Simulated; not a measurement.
# Pd chain started as a strip of triangles: period, moment and channels by functional, part 3 of 4

Wanted: the relaxed geometry and the open channels of the Pd chain started as a strip of triangles, by several methods.

DFT PBE, plane waves, PAW; relaxation of a chain's period (the session's first sound run).

So far, conductance of the lead as this run defines it (G₀): step 3 (the perfect wire, level PBE, cutoff 420 eV) 4.91; step 5 (bands of the perfect wire, level PBEsol, cutoff 420 eV) 5.07. Also absolute moment (μB): step 2 (relaxation of atoms and period, level PBE, cutoff 420 eV) 0.324; step 3 0.340.

## 6. The relaxed wire, cutoff 500 eV

This step: DFT r2SCAN, plane waves, PAW; relaxation of a chain's period.

The relaxation is repeated under another functional. r2SCAN also reads the kinetic-energy density; it often gives larger moments and wider gaps than PBE, at a higher cost. Against the first PBE run of this kind, the cutoff is 500 eV against 420.

input.yaml

```yaml
crystal:
  lattice:
    - [9.0, 0.0, 0.0]
    - [0.0, 7.5, 0.0]
    - [0.0, 0.0, 2.72023]
  atoms:
    - { symbol: Pd, position: [0.370884444, 0.5, 0.0], spin: 0.6 }
    - { symbol: Pd, position: [0.629115556, 0.5, 0.5], spin: 0.6 }
magnetization:
  spin_polarized: true
kpoints:
  mp_grid: { grid: [1, 1, 30] }
scf:
  occupations: { method: fermi_dirac, width: 0.05 }
hamiltonian:
  xc: r2scan
relax:
  cell: { fix: [a, b, alpha, beta, gamma] }
  max_steps: 60
```

Command:

```bash
$ dft run input.yaml --threads 4 --pin off --max-ram 8192MiB --backend cpu --events-out ev --progress --plain --runs-dir out
```

Numbers of over 12 decimals in the logs are rounded to 6 here.

Log:

```text
[...]
Crystal: 2 atoms, lattice volume = 183.616 Å³
Basis set: ecut = 500 eV, 4639 PW (Γ), exchange–correlation on 288×240×80 points (64 copies of the dense FFT grid, shifted against one another)
Bands: 23, of which v1, the nominal top of the filled ones, is band 18 counted from 1 (17 counted from 0)
Symmetry: 8 space group operations
[...]
0.000000      -0.000000      -0.018157
  P = ⅓ Tr σ = -0.1171 GPa (-1.171 kbar)
--- Relaxed structure (6 steps of the walk, 6 accepted, 1 SCFs on fresh bases) ---
[...]
cell:  # Å, volume = 169.8110 Å³
    - [9.0, 0.0, 0.0]
    - [0.0, 7.5, 0.0]
    - [0.0, 0.0, 2.515719]
  atoms:
    - { symbol: Pd, position: [0.372571, 0.500000, 0.0] }
    - { symbol: Pd, position: [0.627429, 0.500000, 0.5] }
[key lines of the parts left out:]
SCF converged after 9 iterations
Magnetization: 0.8245 μB (18.4122 up, 17.5878 down)
Free energy (F): -13967.631231 eV
Fermi energy:    -0.784517 eV
```

It took 50 s on 4 threads of Arm Neoverse V2, shared host; peak memory 0.89 GiB.

Relaxation path:

```csv
step,energy less that of the first step (eV),largest force component (eV/Å),pressure (GPa),volume (Å³)
1,0.0000,0.8060,-1.76,183.62
2,-0.1265,0.8548,0.49,174.67
3,-0.1766,0.0620,-0.38,173.78
4,-0.1929,0.0016,-0.16,170.26
5,-0.1932,0.0087,-0.09,169.64
6,-0.1932,0.0023,-0.10,169.81
7*,-0.1896,0.0023,-0.12,169.81
```

Relaxation steps marked * repeat the geometry before them on a plane-wave basis chosen anew for their cell, so energy and pressure can jump there.

The run keeps the 8 symmetry operations that it works with, so distortions that break them were not tested.

| cell as run | before | after | change |
| --- | --- | --- | --- |
| c (Å) | 2.720 | 2.516 | -7.5 % |

The atoms that moved most (Å, along periodic axes as changes of fractional coordinates times the final cell, across vacuum about the mean position):

```
atom      dx     dy     dz  length
 Pd1   0.015  0.000  0.000   0.015
 Pd2  -0.015  0.000  0.000   0.015
```

The relaxed structure:

```
Pd
1.0
     9.00000    0.00000    0.00000
     0.00000    7.50000    0.00000
     0.00000    0.00000    2.51572
Pd
2
Cartesian
  3.3531 3.7500 0.0000
  5.6469 3.7500 1.2579
```

The cell's length comes to 2.516 Å, -1.2 % against the first run, with an absolute moment of 0.85 μB a cell.

## 7. The wire at its relaxed period, level r2SCAN, cutoff 500 eV

This step: DFT r2SCAN, plane waves, PAW; channels and complex bands of a perfect chain.

The channels are counted again under r2SCAN, at the period that it gave. Its window is narrower, to save time.

input.yaml

```yaml
crystal:
  lattice:
    - [9.0, 0.0, 0.0]
    - [0.0, 7.5, 0.0]
    - [0.0, 0.0, 2.515718744]
  atoms:
    - { symbol: Pd, position: [0.372570683, 0.5, 0.0], spin: 0.38 }
    - { symbol: Pd, position: [0.627429317, 0.5, 0.5], spin: 0.38 }
magnetization:
  spin_polarized: true
kpoints:
  mp_grid: { grid: [1, 1, 32] }
  band_path: { path: ["Γ", Z], npoints: 60 }
scf:
  occupations: { method: fermi_dirac, width: 0.05 }
hamiltonian:
  xc: r2scan
output:
  transmission:
    e_range: [-0.7, 0.7]
    de: 0.035
    kmesh: [1, 1]
    reduced_basis: true
    leads: [[0, 0]]
  dos: { projected: true, e_range: [-6, 4] }
```

Log:

```text
[...]
Crystal: 2 atoms, lattice volume = 169.811 Å³
Basis set: ecut = 500 eV, 4355 PW (Γ), exchange–correlation on 288×240×80 points (64 copies of the dense FFT grid, shifted against one another)
Bands: 23, of which v1, the nominal top of the filled ones, is band 18 counted from 1 (17 counted from 0)
Symmetry: 8 space group operations
[...]
k-points: 17 of 32
[...]
--- Transmission ---
  basis      : 711 plane waves across, 4 finite elements along
  points     : 1, standing for a mesh of 1 x 1
[...]
crystal 0  : Pd2, at the sites [0, 0], period 2.5157 Å: whole cells are its period
[...]
filled         : 0.6 meV over the level at which it is neutral
    channels       : 2.000000e0 up, 6.000000e0 down
[...]
[key lines of the parts left out:]
SCF converged after 13 iterations
Magnetization: 0.8384 μB (18.4192 up, 17.5808 down)
Free energy (F): -13967.629813 eV
Fermi energy:    -0.769695 eV
```

It took 44 s on 4 threads; peak memory 0.98 GiB.

Table of open channels of the lead by energy, zero at the Fermi level:

```csv
energy (eV),spin up,spin down
-0.700,4,6
-0.630,6,6
-0.560,6,6
-0.490,6,6
-0.420,5,4
-0.350,5,6
-0.315,5,6
-0.245,5,6
-0.175,2,6
-0.105,2,6
-0.035,2,6
0.000,2,6
0.035,2,6
0.105,2,6
0.175,2,5
0.245,2,5
0.315,1,3
0.350,1,3
0.420,1,2
0.490,1,2
0.560,1,2
0.630,1,1
0.700,1,1
```

At the computed energy nearest the Fermi level there are 2 spin-up and 6 spin-down channels, and the thermal average gives 4.00 G₀.

## 8. The relaxed wire

This step: DFT RPBE, plane waves, PAW; relaxation of a chain's period.

The relaxation is repeated under another functional. RPBE strengthens the exchange enhancement and tends to longer, weaker bonds than PBE.

input.yaml, the sections that differ from step 7:

```yaml
crystal:
  lattice:
    - [9.0, 0.0, 0.0]
    - [0.0, 7.5, 0.0]
    - [0.0, 0.0, 2.72023]
  atoms:
    - { symbol: Pd, position: [0.370884444, 0.5, 0.0], spin: 0.6 }
    - { symbol: Pd, position: [0.629115556, 0.5, 0.5], spin: 0.6 }
kpoints:
  mp_grid: { grid: [1, 1, 30] }
hamiltonian:
  xc: rpbe
relax:
  cell: { fix: [a, b, alpha, beta, gamma] }
  max_steps: 60
# magnetization, scf: as in step 7
# output: removed
```

Log:

```text
[...]
Crystal: 2 atoms, lattice volume = 183.616 Å³
Basis set: ecut = 420 eV, 3635 PW (Γ), exchange–correlation on 128×108×40 points (8 copies of the dense FFT grid, shifted against one another)
Bands: 23, of which v1, the nominal top of the filled ones, is band 18 counted from 1 (17 counted from 0)
Symmetry: 8 space group operations
[...]
0.000000      -0.162419       0.000000
        0.000000       0.000000       0.025273
  P = ⅓ Tr σ = -0.1052 GPa (-1.052 kbar)
--- Relaxed structure (5 steps of the walk, 5 accepted, 1 SCFs on fresh bases) ---
[...]
cell:  # Å, volume = 174.7164 Å³
    - [9.0, 0.0, 0.0]
    - [0.0, 7.5, 0.0]
    - [0.0, 0.0, 2.588390]
  atoms:
    - { symbol: Pd, position: [0.370523, 0.5, 0.0] }
    - { symbol: Pd, position: [0.629477, 0.5, 0.5] }
[key lines of the parts left out:]
SCF converged after 9 iterations
Magnetization: 0.6469 μB (18.3235 up, 17.6765 down)
Free energy (F): -13958.268734 eV
Fermi energy:    -0.775982 eV
```

It took 16 s on 4 threads; peak memory 0.5 GiB; 59 s of CPU time.

Relaxation path:

```
step  energy less that of the first step (eV)  largest force component (eV/Å)  pressure (GPa)  volume (Å³)
   1                                   0.0000                          0.3259           -0.97       183.62
   2                                  -0.0466                          0.2693           -0.02       177.77
   3                                  -0.0535                          0.1549           -0.11       177.06
   4                                  -0.0597                          0.0210           -0.04       174.14
   5                                  -0.0600                          0.0016           -0.11       174.72
  6*                                  -0.0585                          0.0020           -0.11       174.72
```

Relaxation steps marked * repeat the geometry before them on a plane-wave basis chosen anew for their cell, so energy and pressure can jump there.

Forces are held to the 8 operations that the run works with; a distortion that breaks them can't arise in this run.

```
cell as run  before  after  change
      c (Å)   2.720  2.588  -4.8 %
```

The relaxed structure:

```xyz
2
Lattice="9.0000 0.0000 0.0000 0.0000 7.5000 0.0000 0.0000 0.0000 2.5884" Properties=species:S:1:pos:R:3
Pd    3.3347    3.7500    0.0000
Pd    5.6653    3.7500    1.2942
```

The cell's length comes to 2.588 Å, +1.6 % against the first run, with an absolute moment of 0.65 μB a cell.

## 9. Bands of the perfect wire, level RPBE, cutoff 420 eV

This step: DFT RPBE, plane waves, PAW; channels and complex bands of a perfect chain.

The channels are counted again under RPBE, at the period that it gave.

input.yaml

```yaml
crystal:
  lattice:
    - [9.0, 0.0, 0.0]
    - [0.0, 7.5, 0.0]
    - [0.0, 0.0, 2.5883904986]
  atoms:
    - { symbol: Pd, position: [0.370523107, 0.5, 0.0], spin: 0.29 }
    - { symbol: Pd, position: [0.629476893, 0.5, 0.5], spin: 0.29 }
magnetization:
  spin_polarized: true
kpoints:
  mp_grid: { grid: [1, 1, 31] }
  band_path: { path: ["Γ", Z], npoints: 60 }
scf:
  occupations: { method: fermi_dirac, width: 0.05 }
hamiltonian:
  xc: rpbe
output:
  transmission:
    e_range: [-2, 2]
    de: 0.035
    kmesh: [1, 1]
    reduced_basis: true
    leads: [[0, 0]]
  dos: { projected: true, e_range: [-6, 4] }
```

Log:

```text
[...]
Crystal: 2 atoms, lattice volume = 174.716 Å³
Basis set: ecut = 420 eV, 3435 PW (Γ)
Bands: 23, of which v1, the nominal top of the filled ones, is band 18 counted from 1 (17 counted from 0)
Symmetry: 8 space group operations
[...]
k-points: 16 of 31
[...]
Starting moments: Σ|m| = 0.58 μB on 2 of 2 sites
[...]
--- Transmission ---
  basis      : 595 plane waves across, 4 finite elements along
  points     : 1, standing for a mesh of 1 x 1
[...]
crystal 0  : Pd2, at the sites [0, 0], period 2.5884 Å: whole cells are its period
[...]
filled         : 11.7 meV over the level at which it is neutral
    channels       : 2.000000e0 up, 6.000000e0 down
[...]
[key lines of the parts left out:]
SCF converged after 15 iterations
Magnetization: 0.6149 μB (18.3075 up, 17.6925 down)
Free energy (F): -13958.268501 eV
Fermi energy:    -0.763925 eV
```

Wall time 55 s (4 threads); peak memory 0.76 GiB; 3.3 min of CPU time.

The open channels of the lead by energy, zero at the Fermi level:

```csv
energy (eV),spin up,spin down
-2.000,6,3
-1.790,4,4
-1.615,4,4
-1.405,4,4
-1.195,5,4
-0.985,6,7
-0.810,7,6
-0.600,6,7
-0.390,6,6
-0.215,5,6
-0.005,2,6
0.205,2,5
0.415,1,2
0.590,1,1
0.800,1,1
1.010,2,2
1.185,2,2
1.395,2,2
1.605,2,2
1.815,2,2
```

At the computed energy nearest the Fermi level there are 2 spin-up and 6 spin-down channels, and the thermal average gives 4.19 G₀.

## 10. Side by side

Times are for 4 threads of Arm Neoverse V2, shared host. The runs compared:

```csv
no.,level,conductance of the lead as this run defines it (G₀),absolute moment (μB),time,memory (GiB)
1,PBE,4.909,0.3396,57 s,0.74
2,PBEsol,5.067,0,27 s,0.74
3,r2SCAN,3.998,0.8522,44 s,0.98
4,RPBE,4.185,0.6230,55 s,0.76
```

## 11. The relaxed wire, cutoff 1115.67 eV

This step: DFT PBE, plane waves, norm-conserving; relaxation of a chain's period.

The same functional on other atomic datasets tests how far the result hangs on the treatment of the cores. Against the first PBE run of this kind, the cutoff is 1115.67 eV against 420.

input.yaml

```yaml
crystal:
  lattice:
    - [9.0, 0.0, 0.0]
    - [0.0, 7.5, 0.0]
    - [0.0, 0.0, 2.72023]
  atoms:
    - { symbol: Pd, position: [0.370884444, 0.5, 0.0], spin: 0.6 }
    - { symbol: Pd, position: [0.629115556, 0.5, 0.5], spin: 0.6 }
magnetization:
  spin_polarized: true
kpoints:
  mp_grid: { grid: [1, 1, 30] }
scf:
  occupations: { method: fermi_dirac, width: 0.05 }
hamiltonian:
  xc: pbe
  pseudopotentials: { kind: nc }
relax:
  cell: { fix: [a, b, alpha, beta, gamma] }
  max_steps: 60
```

Log:

```text
[...]
Crystal: 2 atoms, lattice volume = 183.616 Å³
Basis set: ecut = 1115.666836 eV, 15583 PW (Γ), exchange–correlation on 200×180×60 points (8 copies of the dense FFT grid, shifted against one another)
Bands: 23, of which v1, the nominal top of the filled ones, is band 18 counted from 1 (17 counted from 0)
Symmetry: 8 space group operations
[...]
0.000000      -0.150241       0.000000
        0.000000       0.000000      -0.002602
  P = ⅓ Tr σ = -0.1055 GPa (-1.055 kbar)
--- Relaxed structure (5 steps of the walk, 5 accepted, 1 SCFs on fresh bases) ---
[...]
cell:  # Å, volume = 172.0142 Å³
    - [9.0, 0.0, 0.0]
    - [0.0, 7.5, 0.0]
    - [0.0, 0.0, 2.548358]
  atoms:
    - { symbol: Pd, position: [0.371683, 0.5, 0.0] }
    - { symbol: Pd, position: [0.628317, 0.5, 0.5] }
[key lines of the parts left out:]
SCF converged after 6 iterations
Magnetization: 0.5995 μB (18.2998 up, 17.7002 down)
Free energy (F): -7368.002860 eV
Fermi energy:    -0.837391 eV
```

Wall time 59 s (4 threads); peak memory 1.1 GiB; 3.8 min of CPU time.

The cell's length comes to 2.548 Å, +0.0 % against the first run, with an absolute moment of 0.61 μB a cell.

## 12. Relaxing the period

This step: DFT PBE, plane waves, PAW; relaxation of a chain's period.

The same relaxation without spin shows what magnetism does to the bond.

input.yaml, the sections that differ from step 11:

```yaml
crystal:
  lattice:
    - [9.0, 0.0, 0.0]
    - [0.0, 7.5, 0.0]
    - [0.0, 0.0, 2.72023]
  atoms:
    - { symbol: Pd, position: [0.370884444, 0.5, 0.0] }
    - { symbol: Pd, position: [0.629115556, 0.5, 0.5] }
hamiltonian:
  xc: pbe
# kpoints, scf, relax: as in step 11
# magnetization: removed
```

Log:

```text
[...]
Crystal: 2 atoms, lattice volume = 183.616 Å³
Basis set: ecut = 420 eV, 3635 PW (Γ), exchange–correlation on 128×108×40 points (8 copies of the dense FFT grid, shifted against one another)
Bands: 22, of which v1, the nominal top of the filled ones, is band 18 counted from 1 (17 counted from 0)
Symmetry: 8 space group operations
[...]
k-points: 16 of 30
[...]
-0.164317       0.000000       0.000000
        0.000000      -0.150446       0.000000
        0.000000       0.000000       0.019786
  P = ⅓ Tr σ = -0.0983 GPa (-0.983 kbar)
--- Relaxed structure (5 steps of the walk, 5 accepted, 1 SCFs on fresh bases) ---
[...]
cell:  # Å, volume = 171.9582 Å³
    - [9.0, 0.0, 0.0]
    - [0.0, 7.5, 0.0]
    - [0.0, 0.0, 2.547528]
  atoms:
    - { symbol: Pd, position: [0.372020, 0.5, 0.0] }
    - { symbol: Pd, position: [0.627980, 0.5, 0.5] }
[key lines of the parts left out:]
SCF converged after 8 iterations
Free energy (F): -13942.291011 eV
Fermi energy:    -0.840251 eV
```

The job ended after 4.7 s (4 threads; peak memory 0.44 GiB; 17 s of CPU time).

The cell's length comes to 2.548 Å, +0.0 % against the first run, with spin left out.

## 13. Comparing the runs

Times are for 4 threads of Arm Neoverse V2, shared host. The series side by side:

```
no.          level  cell length along the wire (Å)  absolute moment (μB)   time  memory (GiB)
  1            PBE                           2.547                0.3241   18 s          0.49
  2         PBEsol                           2.497                     0   20 s          0.49
  3         r2SCAN                           2.516                0.8473   50 s          0.89
  4           RPBE                           2.588                0.6541   16 s           0.5
  5  PBE, NC files                           2.548                0.6073   59 s           1.1
  6   PBE, no spin                           2.548                     0  4.7 s          0.44
```

[end of part 3 of 4]

[Logs are printed without paths, hosts, clocks, repeated set-up lines and the standing remarks that a program may print on its own settings, such as how far it seeks lower states.]

[Hosts, paths, dates, database ids (printed as entryN), source tags and the programs' standing remarks are cut or masked in the printed files.]
